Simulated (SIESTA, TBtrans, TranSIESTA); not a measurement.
# Nb chain with two Al atoms in line (relaxed at zero bias, lead layers held): electron transport, part 3 of 4

Aim: how much does the transmission of Nb chain with two Al atoms in line (relaxed at zero bias, lead layers held) hang on the level of theory, and what does each level cost? The current runs along the third cell vector; the first and last atoms are layers of the leads.

SIESTA 5.4.2, TranSIESTA 5.4.2 and TBtrans 5.4.2; PBE, numerical atomic orbitals (DZP), PseudoDojo norm-conserving files converted to PSML; other levels are named step by step (the session's first sound run).

So far, transmission at the Fermi level: step 5 (T(E) at 0 V, case PBE, DZP) 1.82. Also open channels of the lead: step 5 6.00.

**7. Transmission at zero bias, case periodic cell**

This step: PBE, numerical atomic orbitals (DZP), PseudoDojo norm-conserving files converted to PSML; Hamiltonian of the periodic cell between leads' self-energies (TBtrans 5.4.2).

TBT.fdf

```
TS.Voltage 0 eV
TBT.HS DEV.TSHS
%block TBT.k
  1 0 0 0.0
  0 1 0 0.0
  0 0 1 0.0
%endblock TBT.k
%block TBT.Contour.line
  from -2.0125 eV to 2.0125 eV
  delta 0.025 eV
  method mid-rule
%endblock TBT.Contour.line
TBT.T.Bulk true
TBT.DOS.Gf true
TBT.T.Eig 3
TBT.Elecs.Eta 0.0001 eV
TBT.DOS.A true
TBT.Current.Orb true
%include DEV.fdf
```

On the command line:

```
> OMP_NUM_THREADS=1 mpirun -n 4 tbtrans TBT.fdf > periodic.tbt0.out
```

The program printed:

```text
[set-up: chosen lines alone; mixer, timer, moment and ruler lines and repeats of a warning are left out throughout]
                           *  WELCOME TO TBtrans  *
reinit: Reading from file TBT.fdf
reinit: System Label: DEV
tbt: Number of transport k-points = 1
tbt: Electronic temperature (reference)             =  300.0000 K
tbt: No applied bias
tbt:           >> Electrodes <<
tbt: >> Left
tbt:   Chemical shift                               =    0.000000 eV
tbt:   Electronic temperature                       =  300.000000 K
[...]
tbt:   Chemical shift                               =    0.000000 eV
tbt:   Electronic temperature                       =  300.000000 K
tbt:   Electrode self-energy imaginary Eta          =  0.1000E-03 eV
ts:              >> TBtrans contour <<
 Left principal cell is perfect!
 Right principal cell is perfect!
Region (6): [A]-device
  [ 5 -- 10 ]
  [ 1 -- 4 ]
  [ 5 -- 8 ]
  [ 11 -- 14 ]
  [ 7 -- 10 ]
Region (3): [TRI] device region
tbt: [memory] sum of electrode and sparse: 1.264 MB
tbt: Estimated file size of DEV.TBT.nc: 4.894 MB
[...]
Currents (ensure entire Fermi function window):
Left -> Right, V [V] / I [A]:  0.00000     V /  0.00000     A
Left -> Right, V [V] / P [W]:  0.00000     V /  0.00000     W
```

Wall time 2.5 s (4 MPI ranks of Arm Neoverse V2, shared host); peak memory 0.19 GiB.

One spin. Table of transmission by energy, zero at the Fermi level:

| energy (eV) | transmission |
| --- | --- |
| -2.000 | 0.990 |
| -1.900 | 0.954 |
| -1.800 | 0.955 |
| -1.700 | 0.994 |
| -1.600 | 0.937 |
| -1.500 | 0.269 |
| -1.400 | 0.906 |
| -1.350 | 1.00 |
| -1.300 | 0.922 |
| -1.200 | 0.792 |
| -1.100 | 0.784 |
| -1.000 | 0.824 |
| -0.900 | 0.876 |
| -0.800 | 0.924 |
| -0.700 | 0.963 |
| -0.600 | 0.993 |
| -0.500 | 1.02 |
| -0.400 | 1.05 |
| -0.300 | 1.11 |
| -0.200 | 1.23 |
| -0.100 | 1.52 |
| 0.000 | 2.21 |
| 0.100 | 2.87 |
| 0.200 | 2.39 |
| 0.300 | 1.79 |
| 0.400 | 1.44 |
| 0.500 | 1.23 |
| 0.600 | 1.11 |
| 0.700 | 1.04 |
| 0.800 | 1.02 |
| 0.900 | 1.05 |
| 1.000 | 1.15 |
| 1.100 | 1.33 |
| 1.200 | 1.61 |
| 1.300 | 1.97 |
| 1.400 | 2.24 |
| 1.425 | 2.26 |
| 1.500 | 2.15 |
| 1.600 | 1.77 |
| 1.700 | 1.35 |
| 1.800 | 0.749 |
| 1.900 | 0.237 |
| 2.000 | 0.240 |

The conductance is 2.21 G0, 24 % over that of the case PBE, DZP. The largest eigenchannels at the Fermi level pass 0.91, 0.65 and 0.65. By hand: Mott's formula S = −(π²k²T/3e) d ln T/dE has the factor 7.33 µV/K × eV at 300 K; T(−0.05 eV) = 1.807 and T(+0.05 eV) = 2.653 give a slope of 3.84 per eV and S ≈ -28.2 µV/K, against -23.5 from the full integral.

**8. Self-consistent junction, 0 V, case basis SZ**

This step: PBE, numerical atomic orbitals (SZ), PseudoDojo norm-conserving files converted to PSML; open system by non-equilibrium Green functions (TranSIESTA 5.4.2).

Changed here: basis SZ. A smaller basis is cheaper as a rule and a larger one more complete; the conductance shows what that is worth. The electrode was run again at this level first.

DEV.fdf

```
SystemLabel DEV
NumberOfAtoms 14
NumberOfSpecies 2
%block ChemicalSpeciesLabel
  1 41 Nb
  2 13 Al
%endblock ChemicalSpeciesLabel
LatticeConstant 1.0 Ang
%block LatticeVectors
  9.000000 0.000000 0.000000
  0.000000 9.000000 0.000000
  0.000000 0.000000 32.998200
%endblock LatticeVectors
AtomicCoordinatesFormat Ang
%block AtomicCoordinatesAndAtomicSpecies
  4.500000 4.500000 1.175000 1
  4.500000 4.500000 3.525000 1
  4.500000 4.500000 5.875000 1
  4.500000 4.500000 8.225000 1
  4.500000 4.500000 10.637653 1
  4.500000 4.500000 12.751543 1
  4.500000 4.500000 15.274944 2
  4.500000 4.500000 17.723259 2
  4.500000 4.500000 20.246667 1
  4.500000 4.500000 22.360551 1
  4.500000 4.500000 24.773200 1
  4.500000 4.500000 27.123200 1
  4.500000 4.500000 29.473200 1
  4.500000 4.500000 31.823200 1
%endblock AtomicCoordinatesAndAtomicSpecies
XC.Functional GGA
XC.Authors PBE
PAO.BasisSize SZ
PAO.EnergyShift 0.01 Ry
PAO.SplitNorm 0.15
Mesh.Cutoff 300 Ry
ElectronicTemperature 300 K
Spin non-polarized
MaxSCFIterations 200
SCF.MustConverge true
SCF.DM.Tolerance 0.002
SCF.H.Tolerance 0.03 eV
TS.SCF.DM.Tolerance 0.0001
TS.SCF.H.Tolerance 2.205e-04 Ry
SCF.Mixer.Method Pulay
SCF.Mixer.Weight 0.1
SCF.Mixer.History 10
WriteMullikenPop 1
%block kgrid.MonkhorstPack
  1 0 0 0.0
  0 1 0 0.0
  0 0 5 0.0
%endblock kgrid.MonkhorstPack
%block TS.Elecs
  Left
  Right
%endblock TS.Elecs
%block TS.Elec.Left
  HS ELEC.TSHS
  DM-init bulk
  chemical-potential Left
  semi-inf-direction -A3
  electrode-position 1
  bulk true
  Eta 0.0001 eV
  Out-of-core true
  tbt.Out-of-core false
%endblock TS.Elec.Left
%block TS.Elec.Right
  HS ELEC.TSHS
  DM-init bulk
  chemical-potential Right
  semi-inf-direction +A3
  electrode-position end -1
  bulk true
  Eta 0.0001 eV
  Out-of-core true
  tbt.Out-of-core false
%endblock TS.Elec.Right
%block TS.ChemPots
  Left
  Right
%endblock TS.ChemPots
%block TS.ChemPot.Left
  mu V/2
  contour.eq
    begin
      C-Left
      T-Left
    end
%endblock TS.ChemPot.Left
%block TS.Contour.C-Left
  part circle
  from -80.0 eV + V/2 to -10 kT + V/2
  points 40
  method g-legendre
%endblock TS.Contour.C-Left
%block TS.Contour.T-Left
  part tail
  from prev to inf
  points 10
  method g-fermi
%endblock TS.Contour.T-Left
%block TS.ChemPot.Right
  mu -V/2
  contour.eq
    begin
      C-Right
      T-Right
    end
%endblock TS.ChemPot.Right
%block TS.Contour.C-Right
  part circle
  from -80.0 eV - V/2 to -10 kT - V/2
  points 40
  method g-legendre
%endblock TS.Contour.C-Right
%block TS.Contour.T-Right
  part tail
  from prev to inf
  points 10
  method g-fermi
%endblock TS.Contour.T-Right
TS.Elecs.Neglect.Principal true
TS.Contours.Eq.Pole 2.5 eV
%block TS.Contours.nEq
  neq
%endblock TS.Contours.nEq
%block TS.Contour.nEq.neq
  part line
  from -|V|/2 - 5 kT to |V|/2 + 5 kT
  delta 0.02 eV
  method mid-rule
%endblock TS.Contour.nEq.neq
SaveElectrostaticPotential true
DM.UseSaveDM true
SolutionMethod transiesta
TS.Voltage 0 eV
TS.SCF.dQ.Converge false
TS.Contours.nEq.Eta 0.005 eV
```

On the command line:

```
> OMP_NUM_THREADS=1 mpirun -n 4 siesta DEV.fdf > sz.scf0.out
```

The program printed:

```text
[...]
initatomlists: Number of atoms, orbitals, and projectors:     14   128   252
siesta: k-grid: Number of k-points = 3
ts: Voltage                                         =    0.0000 Volts
Attempting to read DM, EDM from TSDE file... Failed...
Attempting to read DM from file... Failed...
InitMesh: MESH = 96 x 96 x 360 = 3317760
[...]
iscf     Eharris(eV)        E_KS(eV)     FreeEng(eV)     dDmax    Ef(eV) dHmax(eV)
[...]
ts-scf:   13   -26107.725992   -26107.722928   -26107.722928  0.000392 -3.047676  0.023762
[...]
ts-q:    57.456    51.193     0.673    51.193     0.673 -0.344E-02
ts-scf:   16   -26107.733497   -26107.733711   -26107.733711  0.000013 -3.047676  0.001900
[...]
SCF Convergence by DM+H criterion
max |DM_out - DM_in|         :     0.0000133166
max |H_out - H_in|      (eV) :     0.0018998769
     Q(TS) - Q(dev)          :    -0.0034400355
SCF cycle converged after 16 iterations
Total charge                  [Q]  :    161.99656
Excess charge                [dQ]  : -3.44004E-03
siesta:         Total =  -20382.747373
siesta:         Fermi =      -3.047676
dhscf: Vacuum level (max, mean) =    0.559675    0.096752 eV
Job completed
```

Wall time 31 s (4 MPI ranks); peak memory 1.1 GiB.

The open region is not held to a fixed charge; it ends 0.0034 electron under neutrality, which is small.

**9. T(E) at 0 V, case basis SZ**

This step: PBE, numerical atomic orbitals (SZ), PseudoDojo norm-conserving files converted to PSML; open system by non-equilibrium Green functions (TBtrans 5.4.2).

TBT.fdf, as its differences from that of step 7:

```diff
@@ -1,3 +1,2 @@
 TS.Voltage 0 eV
-TBT.HS DEV.TSHS
 %block TBT.k
```

On the command line:

```
> OMP_NUM_THREADS=1 mpirun -n 4 tbtrans TBT.fdf > sz.tbt0.out
```

The program printed:

```text
[set-up: chosen lines alone; mixer, timer, moment and ruler lines and repeats of a warning are left out throughout]
                           *  WELCOME TO TBtrans  *
reinit: Reading from file TBT.fdf
reinit: System Label: DEV
tbt: Number of transport k-points = 1
tbt: Electronic temperature (reference)             =  300.0000 K
tbt: No applied bias
tbt:           >> Electrodes <<
tbt: >> Left
tbt:   Chemical shift                               =    0.000000 eV
tbt:   Electronic temperature                       =  300.000000 K
[...]
tbt:   Electronic temperature                       =  300.000000 K
tbt:   Electrode self-energy imaginary Eta          =  0.1000E-03 eV
ts:              >> TBtrans contour <<
 Left principal cell is perfect!
 Right principal cell is perfect!
Region (6): [A]-device
  [ 5 -- 10 ]
  [ 1 -- 4 ]
  [ 5 -- 8 ]
  [ 11 -- 14 ]
  [ 7 -- 10 ]
Region (3): [TRI] device region
tbt: [memory] sum of electrode and sparse: 312.031 kB
tbt: Estimated file size of DEV.TBT.nc: 1.049 MB
[...]
Currents (ensure entire Fermi function window):
Left -> Right, V [V] / I [A]:  0.00000     V /  0.00000     A
Left -> Right, V [V] / P [W]:  0.00000     V /  0.00000     W
```

The job ended after 0.93 s (4 MPI ranks; peak memory 0.2 GiB).

One spin. Table of transmission by energy, zero at the Fermi level:

energy (eV), transmission and a bar from the least value:
```
   -2.000       0.52 #
   -1.900       0.56 ##
   -1.800       0.64 ###
   -1.700       0.58 ##
   -1.600       0.60 ##
   -1.500       0.68 ####
   -1.400       0.81 #####
   -1.300       0.94 #######
   -1.200       1.01 ########
   -1.100       0.97 ########
   -1.000       0.85 ######
   -0.900       0.71 ####
   -0.800       0.60 ##
   -0.700       0.51 #
   -0.600       0.46 
   -0.500       0.45 
   -0.400       0.47 
   -0.300       0.56 ##
   -0.200       0.78 #####
   -0.100       1.22 ###########
    0.000       1.89 #####################
    0.100       2.23 ###########################
    0.200       1.93 ######################
    0.300       1.53 ################
    0.400       1.24 ############
    0.500       1.08 #########
    0.600       0.98 ########
    0.700       0.94 #######
    0.800       0.92 #######
    0.900       0.94 #######
    1.000       0.97 ########
    1.100       1.03 #########
    1.200       1.12 ##########
    1.300       1.22 ############
    1.400       1.36 ##############
    1.500       1.52 ################
    1.600       1.72 ###################
    1.700       1.93 ######################
    1.800       2.15 #########################
    1.900       2.34 ############################
    2.000       2.46 ##############################
```

The conductance is 1.85 G0, 3.9 % over that of the case PBE, DZP. The largest eigenchannels at the Fermi level pass 0.82, 0.82 and 0.24.

**10. The junction at zero bias**

This step: PBE, numerical atomic orbitals (TZP), PseudoDojo norm-conserving files converted to PSML; open system by non-equilibrium Green functions (TranSIESTA 5.4.2).

Changed here: basis TZP. A smaller basis is cheaper as a rule and a larger one more complete; the conductance shows what that is worth. The electrode was run again at this level first.

DEV.fdf, as its differences from that of step 8:

```diff
@@ -32,3 +32,3 @@
 XC.Authors PBE
-PAO.BasisSize SZ
+PAO.BasisSize TZP
 PAO.EnergyShift 0.01 Ry
```

On the command line:

```
> OMP_NUM_THREADS=1 mpirun -n 4 siesta DEV.fdf > tzp.scf0.out
```

The program printed:

```text
[set-up: chosen lines alone; mixer, timer, moment and ruler lines and repeats of a warning are left out throughout]
                           *  WELCOME TO SIESTA  *
reinit: Reading from file DEV.fdf
reinit: System Label: DEV
Semicore shell(s) with  8 electrons included in the valence for Nb
# WARNING: This information might be incomplete!
siesta: System type = chain
initatomlists: Number of atoms, orbitals, and projectors:     14   334   252
redata: Spin configuration                          = none
redata: Mesh Cutoff                                 =   300.0000 Ry
redata: Max. number of SCF Iter                     =      200
Total number of electrons:   162.000000
siesta: k-grid: Number of k-points = 3
ts: Voltage                                         =    0.0000 Volts
ts: Electronic temperature                          =  300.000000 K
ts: Solution method                                 =    BTD
ts:           >> Electrodes <<
ts: >> Left
ts:   Semi-infinite direction for electrode         = negative wrt. E3
ts:   Chemical shift                                =    0.000000 eV
ts:   Electronic temperature                        =  300.000000 K
ts:   Bulk H, S in electrode region                 =    T
ts: >> Right
ts:   Semi-infinite direction for electrode         = positive wrt. E3
ts:   Chemical shift                                =    0.000000 eV
ts:   Electronic temperature                        =  300.000000 K
ts:   Bulk H, S in electrode region                 =    T
ts:            >> Residual contour <<
ts:    Number of poles                              =   16
ts:          >> Equilibrium contour <<
 Left principal cell is perfect!
 Right principal cell is perfect!
Attempting to read DM, EDM from TSDE file... Failed...
Attempting to read DM from file... Failed...
transiesta: Initialization run using siesta
InitMesh: MESH = 96 x 96 x 360 = 3317760
InitMesh: Mesh cutoff (required, used) =   300.000   314.456 Ry
[...]
iscf     Eharris(eV)        E_KS(eV)     FreeEng(eV)     dDmax    Ef(eV) dHmax(eV)
   scf:    1   -19937.047880   -20248.916706   -20249.025849  1.393205 -2.215078 63.026503
   scf:    2   -12049.901064   -17921.477653   -17921.499351  2.229670 -1.059593266.000289
   scf:    3   -21068.294373   -20212.638397   -20212.714624  1.549465 -2.334618 71.673009
   scf:    4   -20374.382834   -20365.396945   -20365.525897  0.906788 -2.422109 23.026972
   scf:    5   -20387.086751   -20380.474348   -20380.613588  0.229856 -2.692512 17.589725
[... further lines left out ...]
ts-scf:  198   -26043.145421   -26047.066149   -26047.066149  0.094069 -3.560125 14.900087
ts-q:    58.530    50.890     0.433    50.890     1.387  0.124E+01
ts-scf:  199   -26046.106198   -26046.567621   -26046.567621  0.011897 -3.560125 14.944318
ts-q:   280.424    50.890  -444.820    50.890     1.095 -0.222E+03
ts-scf:  200   737517.037466   207185.928891   207185.928891198.840062 -3.560125**********
SCF_NOT_CONV: SCF did not converge in maximum number of steps (required).
[...]
Stopping Program from Node:    0
```

Run time: 3.9 min. Hardware: 4 MPI ranks; peak memory 1.4 GiB.

The run stopped without converging, so none of its numbers is a property of the system.

The cycle did not settle within its cap; gentler mixing or a higher electronic temperature are the usual first tries.

**11. The junction at zero bias**

This step: PBE, numerical atomic orbitals (DZP), PseudoDojo norm-conserving files converted to PSML; open system by non-equilibrium Green functions (TranSIESTA 5.4.2).

Changed here: two zetas on s and p semicore shells. A second zeta on the semicore shells lowers the energy and can shift d bands. The electrode was run again at this level first.

DEV.fdf, as its differences from that of step 10:

```diff
@@ -32,3 +32,3 @@
 XC.Authors PBE
-PAO.BasisSize TZP
+PAO.BasisSize DZP
 PAO.EnergyShift 0.01 Ry
@@ -48,2 +48,13 @@
 WriteMullikenPop 1
+%block PAO.Basis
+Nb 4
+  n=4 0 2
+    0.0 0.0
+  n=5 0 2 P 1
+    0.0 0.0
+  n=4 1 2
+    0.0 0.0
+  n=4 2 2
+    0.0 0.0
+%endblock PAO.Basis
 %block kgrid.MonkhorstPack
```

On the command line:

```
> OMP_NUM_THREADS=1 mpirun -n 4 siesta DEV.fdf > semicore.scf0.out
```

The program printed:

```text
[set-up: chosen lines alone; mixer, timer, moment and ruler lines and repeats of a warning are left out throughout]
                           *  WELCOME TO SIESTA  *
reinit: Reading from file DEV.fdf
reinit: System Label: DEV
Semicore shell(s) with  8 electrons included in the valence for Nb
# WARNING: This information might be incomplete!
siesta: System type = chain
initatomlists: Number of atoms, orbitals, and projectors:     14   302   252
redata: Spin configuration                          = none
redata: Mesh Cutoff                                 =   300.0000 Ry
redata: Max. number of SCF Iter                     =      200
Total number of electrons:   162.000000
siesta: k-grid: Number of k-points = 3
ts: Voltage                                         =    0.0000 Volts
ts: Electronic temperature                          =  300.000000 K
ts: Solution method                                 =    BTD
ts:           >> Electrodes <<
ts: >> Left
ts:   Semi-infinite direction for electrode         = negative wrt. E3
ts:   Chemical shift                                =    0.000000 eV
ts:   Electronic temperature                        =  300.000000 K
ts:   Bulk H, S in electrode region                 =    T
ts: >> Right
ts:   Semi-infinite direction for electrode         = positive wrt. E3
ts:   Chemical shift                                =    0.000000 eV
ts:   Electronic temperature                        =  300.000000 K
ts:   Bulk H, S in electrode region                 =    T
ts:            >> Residual contour <<
ts:    Number of poles                              =   16
ts:          >> Equilibrium contour <<
 Left principal cell is perfect!
 Right principal cell is perfect!
Attempting to read DM, EDM from TSDE file... Failed...
Attempting to read DM from file... Failed...
transiesta: Initialization run using siesta
InitMesh: MESH = 96 x 96 x 360 = 3317760
InitMesh: Mesh cutoff (required, used) =   300.000   314.456 Ry
[...]
iscf     Eharris(eV)        E_KS(eV)     FreeEng(eV)     dDmax    Ef(eV) dHmax(eV)
   scf:    1   -19923.851560   -20244.503411   -20244.607911  1.371554 -2.206798 63.927485
   scf:    2   -11792.220557   -17847.600854   -17847.624014  2.267491 -1.024626271.866232
   scf:    3   -21137.284696   -20169.896575   -20169.970276  1.536025 -2.288526 81.622439
   scf:    4   -20402.060765   -20348.135120   -20348.254890  0.825423 -2.358864 35.263101
   scf:    5   -20325.533861   -20371.404437   -20371.544534  0.359492 -2.788972 13.820881
[... further lines left out ...]
ts-scf:  198   -19606.500397   -20176.176220   -20176.176220 54.877062 -3.540860 21.082448
ts-q:    60.967    50.824    -1.537    50.824    -2.213 -0.196E+01
ts-scf:  199   -20888.792987   -20548.021856   -20548.021856121.354769 -3.540860 81.458990
ts-q:    57.249    50.824    -1.539    50.824    -2.411 -0.588E+01
ts-scf:  200   -20214.202137   -20454.885396   -20454.885396 20.823217 -3.540860 62.593232
SCF_NOT_CONV: SCF did not converge in maximum number of steps (required).
[...]
Stopping Program from Node:    0
```

Elapsed: 3.5 min, on 4 MPI ranks; peak memory 1.3 GiB.

The run stopped without converging, so none of its numbers is a property of the system.

The cycle did not settle within its cap; gentler mixing or a higher electronic temperature are the usual first tries.

(Continued in part 4 of 4.)

[Logs are printed without paths, hosts, clocks, repeated set-up lines and the standing remarks that a program may print on its own settings, such as how far it seeks lower states.]

[Hosts, paths, dates, database ids (printed as entryN), source tags and the programs' standing remarks are cut or masked in the printed files.]

[The hand estimate by Mott's formula is printed only where it lies within 25 % of the full integral.]
